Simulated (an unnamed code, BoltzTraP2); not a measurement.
# Band extrema and thermoelectric coefficients of RbCuCl2 (invented, alpha-NaFeO2 type)

Aim: where do the bands of RbCuCl2 (invented, alpha-NaFeO2 type) have their extrema, how heavy are electrons and holes, and what Seebeck coefficient follows?

Main program and level: unnamed code; DFT LDA, scalar-relativistic, plane waves, PAW.

Report form: the programs' logs are mostly left out.

## 1. Set-up

Symmetry: R-3m, No. 166, trigonal system. The conventional cell has a = 4.179 Å, b = 4.179 Å, c = 20.473 Å, α = 90.00°, β = 90.00°, γ = 120.00°. Nearest to Rb lie 6 Cl at 2.95 to 2.96 Å. Nearest to Cu lie 6 Cl at 2.95 to 2.96 Å. Nearest to Cl lie 3 Rb at 2.95 to 2.96 Å and 3 Cu at 2.95 to 2.96 Å. Farther neighbours and most contacts between anions are not listed.

Structure file:

```cif
data_structure
_symmetry_space_group_name_H-M 'P 1'
_symmetry_Int_Tables_number 1
_cell_length_a 7.2382
_cell_length_b 7.2382
_cell_length_c 7.2382
_cell_angle_alpha 33.557
_cell_angle_beta 33.557
_cell_angle_gamma 33.557
_cell_volume 103.21
loop_
_atom_site_label
_atom_site_type_symbol
_atom_site_fract_x
_atom_site_fract_y
_atom_site_fract_z
_atom_site_occupancy
Rb1 Rb 0.00000 0.00000 0.00000 1
Cu2 Cu 0.50000 0.50000 0.50000 1
Cl3 Cl 0.25000 0.25000 0.25000 1
Cl4 Cl 0.75000 0.75000 0.75000 1
```

## 2. A first look on a coarse mesh

A coarse mesh with broad smearing shows cheaply whether there is a gap and how far the cell is from rest. The later settings follow from it.

Input file input.yaml:

```yaml
crystal:
  lattice:
    - [2.089501, 1.206374, 6.82428]
    - [-2.089501, 1.206374, 6.82428]
    - [0.0, -2.412747, 6.82428]
  atoms:
    - { symbol: Rb, position: [1.0, 0.0, 0.0] }
    - { symbol: Cu, position: [0.5, 0.5, 0.5] }
    - { symbol: Cl, position: [0.25, 0.25, 0.25] }
    - { symbol: Cl, position: [0.75, 0.75, 0.75] }
kpoints:
  mp_grid: { grid: [6, 6, 6] }
hamiltonian:
  xc: lda
scf:
  occupations: { method: gaussian, width: 0.1 }
output:
  forces: true
  stress: true
  eigenvalues: true
```

On the command line:

```sh
> dft run input.yaml --threads 2 --pin off --max-ram 5120MiB --backend cpu --events-out ev --progress --plain --runs-dir out
```

The job ended after 1.9 s (2 threads of Arm Neoverse V2, shared host; peak memory 0.38 GiB).

This step gave:

```
free energy                         : -11817.3718 eV
pressure                            : -2.304 GPa
energy per atom                     : -2954.3429 eV
volume per atom                     : 25.80 Å³
VBM k                               : 0, 0, -0.5
CBM k                               : 0, 0, 0
gap on the ground-state mesh        : 1.058 eV
direct gap on the ground-state mesh : 1.175 eV
```

Force by atom:

```csv
atom,x (eV/Å),y (eV/Å),z (eV/Å),size
Rb1,0.00,0.00,0.00,0.00
Cu2,0.00,0.00,0.00,0.00
Cl3,0.00,0.00,-1.75,1.75
Cl4,0.00,0.00,1.75,1.75
```

The cell starts stretched (-2.3 GPa), and the mesh shows a gap of 1.06 eV.

## 3. Rough relaxation

The start is far from rest, so a rough relaxation on the coarse mesh comes first.

input.yaml, as its differences from that of step 2:

```diff
@@ -20 +20,6 @@
   eigenvalues: true
+relax:
+  adjacent_minimum: "off"
+  f_tol: 0.05
+  max_steps: 80
+  cell: { stress_tol: 0.5 }
```

Elapsed: 16 s, on 2 threads; peak memory 0.4 GiB.

Relaxation path:

```csv
step,energy less that of the first step (eV),largest force component (eV/Å),pressure (GPa),volume (Å³)
1,0.0000,1.7494,-2.30,103.21
2,-0.6168,1.2035,-3.77,100.90
3,-1.1272,0.5494,-3.05,93.86
4,-1.1823,0.8342,2.40,83.60
5,-1.2680,0.0975,-0.82,87.98
6,-1.2775,0.0355,-0.24,86.73
7*,-1.2757,0.0354,-0.25,86.73
```

Relaxation steps marked * repeat the geometry before them on a plane-wave basis chosen anew for their cell, so energy and pressure can jump there.

The run keeps the 12 symmetry operations that it works with, so distortions that break them were not tested.

```csv
"conventional cell, symmetrised",before,after,change
a (Å),4.179,3.876,-7.3 %
b (Å),4.179,3.876,-7.3 %
c (Å),20.473,20.001,-2.3 %
volume (Å³/atom),25.80,21.68,-16.0 %
```

The atoms that moved most (Å, as changes of fractional coordinates times the final cell):

```csv
atom,dx,dy,dz,length
Cl3,0.000,0.000,-0.464,0.464
Cl4,0.000,0.000,0.464,0.464
```

Numbers from this step:

- free energy: -11818.6474 eV
- pressure: -0.2467 GPa
- energy per atom: -2954.6619 eV
- volume per atom: 21.68 Å³
- VBM k: -0.5, -0.5, -0.5
- gap on the ground-state mesh: 1.363 eV
- direct gap on the ground-state mesh: 1.445 eV

The relaxation ends with a largest force component of 0.035 eV/Å and a pressure of -0.25 GPa.

## 4. Relaxation

Band edges move by tens of meV for each per cent of volume, so cell and ions are relaxed before anything is read from the bands.

Input file input.yaml:

```yaml
crystal:
  lattice:
    - [1.9378708938, 1.118830445, 6.6669383441]
    - [-1.9378708938, 1.118830445, 6.6669383441]
    - [0.0, -2.2376604016, 6.666938426]
  atoms:
    - { symbol: Rb, position: [1.0, 0.0, 0.0] }
    - { symbol: Cu, position: [0.5, 0.5, 0.5] }
    - { symbol: Cl, position: [0.2268202607, 0.2268202607, 0.2268202607] }
    - { symbol: Cl, position: [0.7731797393, 0.7731797393, 0.7731797393] }
kpoints:
  mp_grid: { grid: [9, 9, 9] }
hamiltonian:
  xc: lda
scf:
  occupations: { method: gaussian, width: 0.02 }
output:
  forces: true
  stress: true
  eigenvalues: true
relax:
  adjacent_minimum: "off"
  f_tol: 0.005
  max_steps: 80
  cell: { stress_tol: 0.05 }
```

It took 21 s on 2 threads; peak memory 0.46 GiB.

Relaxation path:

```csv
step,energy less that of the first step (eV),largest force component (eV/Å),pressure (GPa),volume (Å³)
1,0.0000,0.0356,-0.25,86.73
2,-0.0008,0.0105,-0.13,86.49
3,-0.0011,0.0080,0.02,86.18
4,-0.0011,0.0039,0.01,86.21
5*,-0.0011,0.0039,0.01,86.21
```

Relaxation steps marked * repeat the geometry before them on a plane-wave basis chosen anew for their cell, so energy and pressure can jump there.

The run keeps the 12 symmetry operations that it works with, so distortions that break them were not tested.

```csv
"conventional cell, symmetrised",before,after,change
a (Å),3.876,3.856,-0.5 %
b (Å),3.876,3.856,-0.5 %
c (Å),20.001,20.088,+0.4 %
volume (Å³/atom),21.68,21.55,-0.6 %
```

Final coordinates:

```xyz
4
Lattice="1.9279 1.1131 6.6961 -1.9279 1.1131 6.6961 0.0000 -2.2261 6.6961" Properties=species:S:1:pos:R:3 pbc="T T T"
Rb    1.9279    1.1131    6.6961
Cu    0.0000    0.0000   10.0442
Cl    0.0000    0.0000    4.5525
Cl    0.0000    0.0000   15.5358
```

This step gave:

```
free energy                         : -11818.6487 eV
pressure                            : 0.006103 GPa
energy per atom                     : -2954.6622 eV
volume per atom                     : 21.55 Å³
VBM k                               : 0.4444, 0.4444, 0.4444
gap on the ground-state mesh        : 1.360 eV
direct gap on the ground-state mesh : 1.438 eV
```

The relaxation ends with a largest force component of 0.0039 eV/Å and a pressure of 0.01 GPa.

## 5. Tighter thresholds

The runs that follow take small differences, which need a base closer to rest than an ordinary relaxation gives.

Input file input.yaml:

```yaml
crystal:
  lattice:
    - [1.9278962211, 1.1130715657, 6.696122985]
    - [-1.9278962211, 1.1130715657, 6.696122985]
    - [0.0, -2.226142641, 6.6961230665]
  atoms:
    - { symbol: Rb, position: [1.0, 0.0, 0.0] }
    - { symbol: Cu, position: [0.5, 0.5, 0.5] }
    - { symbol: Cl, position: [0.2266256134, 0.2266256134, 0.2266256134] }
    - { symbol: Cl, position: [0.7733743866, 0.7733743866, 0.7733743866] }
kpoints:
  mp_grid: { grid: [9, 9, 9] }
hamiltonian:
  xc: lda
scf:
  occupations: { method: fixed }
output:
  forces: true
  stress: true
  eigenvalues: true
  write_density: true
  write_potential: true
  elf: true
  volumetric_format: npy
relax:
  adjacent_minimum: "off"
  f_tol: 0.001
  max_steps: 60
  cell: { stress_tol: 0.01 }
```

The job ended after 16 s (2 threads; peak memory 0.46 GiB; 31 s of CPU time).

Little changed from the start: no atom moved by 0.005 Å and no cell edge by 0.1 %.

Numbers from this step:

```yaml
pressure: 0.004651 GPa
gap_on_the_ground_state_mesh: 1.361 eV
direct_gap_on_the_ground_state_mesh: 1.440 eV
```

ELF in the ac plane of the conventional cell at fractional y = 0.000, with atoms of Rb and Cu and Cl within 0.2 Å of it. It is the smooth field of the valence electrons, not physical close to the nuclei.

Ten even steps from '0' (0.01) to '9' (0.84), each cell a mean:
```
78984100026997
43212355421123
00024677653100
22111122211112
99863111124799
68997310148997
99752100013689
21112567641011
00002344421000
00012333321000
11114678753111
64211222211135
53211334321124
11124678753111
00001222211000
00002456541000
32111356531123
99973100025899
68997310148997
88752111113688
11011223221001
00014677753100
65321234321245
57995100037996
```
Columns run along a (3.9 Å), rows up along c (20.1 Å), edges of the conventional cell, whose origin can differ from the input's. Atoms in or near the plane, at fractional coordinates: Rb at (0.00, 0.00), Cu at (0.00, 0.50), Cl at (0.00, 0.23), Cl at (0.00, 0.77).

Electrostatic potential energy in the ac plane of the conventional cell at fractional y = 0.000, with atoms of Rb and Cu and Cl within 0.2 Å of it. With pseudopotentials it is smooth inside the atoms' cores, unlike the true potential.

Ten even steps from '0' (-45 eV) to '9' (11 eV), each cell a mean:
```
11378999998621
89999999999998
99999999999999
99999999999999
45799999999865
00379999999620
78899999999987
99999888889999
99999988899999
99999999999999
89999999999998
11489999999631
23589999999742
99999999999999
99999999999999
99999888889999
99999988899999
56899999999876
00379999999610
67899999999986
99999999999999
99999999999999
88899999999988
00268999998510
```
Columns run along a (3.9 Å; values clipped at the 3rd and 97th percentile), rows up along c (20.1 Å), edges of the conventional cell, whose origin can differ from the input's. Atoms in or near the plane, at fractional coordinates: Rb at (0.00, 0.00), Cu at (0.00, 0.50), Cl at (0.00, 0.23), Cl at (0.00, 0.77).

Valence density in the ac plane of the conventional cell at fractional y = 0.000, with atoms of Rb and Cu and Cl within 0.2 Å of it. It is the smooth field of the valence electrons, not physical close to the nuclei.

Values in e/Å³, 24 rows by 14 columns, each cell a mean:
```
 2  2  1  1  0  0  0  0  0  0  0  1  1  2
 0  0  0  0  0  0  0  0  0  0  0  0  0  0
 0  0  0  0  0  0  0  0  0  0  0  0  0  0
 0  0  0  0  0  0  0  0  0  0  0  0  0  0
 1  1  1  0  0  0  0  0  0  0  0  1  1  1
 1  1  1  1  0  0  0  0  0  0  0  1  2  1
 1  1  0  0  0  0  0  0  0  0  0  0  1  1
 0  0  0  0  0  0  0  0  0  0  0  0  0  0
 0  0  0  0  0  0  0  0  0  0  0  0  0  0
 0  0  0  0  0  0  0  0  0  0  0  0  0  0
 0  0  0  0  0  0  0  0  0  0  0  0  0  0
29 13  3  0  0  0  0  0  0  0  0  1  5 20
16  8  2  0  0  0  0  0  0  0  0  1  3 11
 0  0  0  0  0  0  0  0  0  0  0  0  0  0
 0  0  0  0  0  0  0  0  0  0  0  0  0  0
 0  0  0  0  0  0  0  0  0  0  0  0  0  0
 0  0  0  0  0  0  0  0  0  0  0  0  0  0
 1  1  1  0  0  0  0  0  0  0  0  0  1  1
 1  1  2  1  0  0  0  0  0  0  0  1  2  1
 1  1  1  0  0  0  0  0  0  0  0  0  1  1
 0  0  0  0  0  0  0  0  0  0  0  0  0  0
 0  0  0  0  0  0  0  0  0  0  0  0  0  0
 0  0  0  0  0  0  0  0  0  0  0  0  0  0
 2  2  2  1  0  0  0  0  0  0  0  1  2  2
```
Columns run along a (3.9 Å), rows up along c (20.1 Å), edges of the conventional cell, whose origin can differ from the input's. Atoms in or near the plane, at fractional coordinates: Rb at (0.00, 0.00), Cu at (0.00, 0.50), Cl at (0.00, 0.23), Cl at (0.00, 0.77).

## 6. Band mesh and path

A mesh of 18×18×18 points at fixed density shows where the extrema lie and feeds the interpolation.

Input file input.yaml:

```yaml
crystal:
  lattice:
    - [1.927779309, 1.1130040664, 6.6967036778]
    - [-1.927779309, 1.1130040664, 6.6967036778]
    - [0.0, -2.2260076425, 6.6967037593]
  atoms:
    - { symbol: Rb, position: [1.0, 0.0, 0.0] }
    - { symbol: Cu, position: [0.5, 0.5, 0.5] }
    - { symbol: Cl, position: [0.2266582618, 0.2266582618, 0.2266582618] }
    - { symbol: Cl, position: [0.7733417382, 0.7733417382, 0.7733417382] }
kpoints:
  mp_grid: { grid: [9, 9, 9] }
  band_path:
    path:
      - [[0.0, 0.0, 0.0], [0.5, 0.5, 0.5], [0.81491798, 0.18508202, 0.5]]
      - [[0.5, -0.18508202, 0.18508202], [0.5, 0.0, 0.0], [0.0, 0.0, 0.0], [0.34254101, -0.34254101, 0.0]]
      - [[0.65745899, 0.0, 0.34254101], [0.5, 0.0, 0.5], [0.0, 0.0, 0.0]]
    npoints: 8
hamiltonian:
  xc: lda
scf:
  occupations: { method: gaussian, width: 0.01 }
  n_extra_bands: 10
output:
  eigenvalues: true
  boltztrap: { nscf_kmesh: [18, 18, 18] }
checkpoint:
  read: start.run
  write: ck
  compress: false
  write_wavefunctions: false
  write_every: 100000
```

Wall time 25 s (2 threads); peak memory 0.86 GiB.

This step gave:

| Item | Value |
| --- | --- |
| direct gap on the ground-state mesh | 1.439 eV |

The electronic bands at the labelled points (eV, zero at the Fermi level of the run; v1 is the highest filled band, c1 the lowest empty one):

```csv
point,v4,v3,v2,v1,c1,c2,c3,c4
Γ,-1.80,-1.62,-0.76,-0.76,0.68,3.05,3.12,5.10
halfway,-1.79,-1.62,-0.72,-0.72,1.20,2.65,3.10,5.19
T,-1.79,-1.62,-0.68,-0.68,2.11,2.21,2.70,5.09
halfway,-1.63,-1.56,-1.04,-0.83,2.83,2.92,3.73,4.33
H2,-1.56,-1.54,-0.96,-0.90,3.44,3.79,4.03,5.84
jump to H0,-1.56,-1.54,-0.96,-0.90,3.44,3.79,4.03,5.84
halfway,-1.58,-1.57,-0.94,-0.93,3.04,3.21,4.77,5.11
L,-1.65,-1.61,-0.89,-0.74,2.29,3.02,4.28,5.83
halfway,-1.62,-1.54,-1.03,-0.81,2.32,3.00,3.69,5.13
Γ,-1.80,-1.62,-0.76,-0.76,0.68,3.05,3.12,5.10
halfway,-1.59,-1.57,-0.98,-0.95,2.74,3.29,3.62,4.90
S0,-1.55,-1.54,-0.98,-0.91,3.42,3.85,4.04,5.82
jump to S2,-1.55,-1.54,-0.98,-0.91,3.42,3.85,4.04,5.82
halfway,-1.60,-1.59,-0.96,-0.84,2.76,2.97,4.21,5.88
F,-1.65,-1.61,-0.97,-0.82,2.27,2.48,3.97,6.34
halfway,-1.62,-1.54,-0.94,-0.78,2.43,3.10,3.41,4.97
Γ,-1.80,-1.62,-0.76,-0.76,0.68,3.05,3.12,5.10
```

The path shows an indirect gap of 1.36 eV (valence top at T, conduction bottom at Γ). The least direct gap is 1.44 eV.

## 7. Curvature at the band edges

Central differences along 13 directions give the curvature at each extremum. Two step lengths are used, which the caption names.

input.yaml, the sections that differ from step 6:

```yaml
kpoints:
  mp_grid: { grid: [9, 9, 9] }
output:
  eigenvalues: true
  eigenstates:
    kpoints:
      - [0.0, 0.0, 0.0]
      - [0.002454525, -0.002454525, 0.0]
      - [0.001417121, 0.001417121, -0.002834241]
      - [0.008526508, 0.008526508, 0.008526508]
      - [0.002737667, -0.000733555, -0.002004111]
      - [0.000733555, -0.002737667, 0.002004111]
      - [0.007764763, 0.00429354, 0.006029152]
      - [-0.00429354, -0.007764763, -0.006029152]
      [... 151 more points cut here ...]
# crystal, hamiltonian, scf, checkpoint: as in step 6
```

Wall time 11 s (2 threads); peak memory 0.45 GiB; 21 s of CPU time.

Numbers from this step:

```yaml
gap: 1.358 eV
least_direct_gap_at_the_extrema: 1.440 eV
```

Principal masses from central differences at 0.008 and 0.03 1/Å; none where several bands meet, where no mass tensor could be fitted or where the gap at the point is too small for a parabola. Band extrema:

```csv
band,point,k1,k2,k3,valleys in the zone,degeneracy,E - E_VBM (eV),direct gap there (eV),m1 (m_e),m2 (m_e),m3 (m_e),DOS mass of one valley (m_e),conductivity mass (m_e),non-parabolicity (1/eV)
conduction,Γ,0,0,0,1,1,1.358,1.44,0.323,0.323,0.346,0.331,0.33,-
valence,T,-0.5,-0.5,-0.5,1,2,0,2.79,-,-,-,-,-,-
valence,L,0,0,-0.5,3,1,-0.0653,3.037,1.04,3.05,10.9,3.26,2.18,-
```

Cartesian directions of the cell. Directional masses, by row:

```csv
band,point,branch from the edge,offset from the edge (eV),m along 100 (m_e),m along 010 (m_e),m along 001 (m_e),m along 110 (m_e),m along 101 (m_e),m along 011 (m_e),m along 111 (m_e)
conduction,Γ,1,0,0.323,0.323,0.346,0.323,0.334,0.334,0.33
valence,T,1,0,2.57,2.57,4.22,2.57,3.77,2.1,4.61
valence,T,2,0,0.717,0.717,4.22,0.717,1.16,1.53,0.885
valence,L,1,0,1.04,5.58,4.17,1.75,1.67,3.08,1.87
```

The band alignment (eV, zero at the valence-band maximum):

```csv
,energy (eV)
conduction Γ,1.36
valence T,0.00
valence T,0.00
valence L,-0.07
```

The refined gap is 1.358 eV, within a few meV of the value on the ground-state mesh.

[end of part 1 of 2]

[Launcher and loader lines and one remark on files are left out of these logs.]

[Logs are printed without paths, hosts, clocks, repeated set-up lines and the standing remarks that a program may print on its own settings, such as how far it seeks lower states.]

[Hosts, paths, dates, database ids (printed as entryN), source tags and the programs' standing remarks are cut or masked in the printed files.]
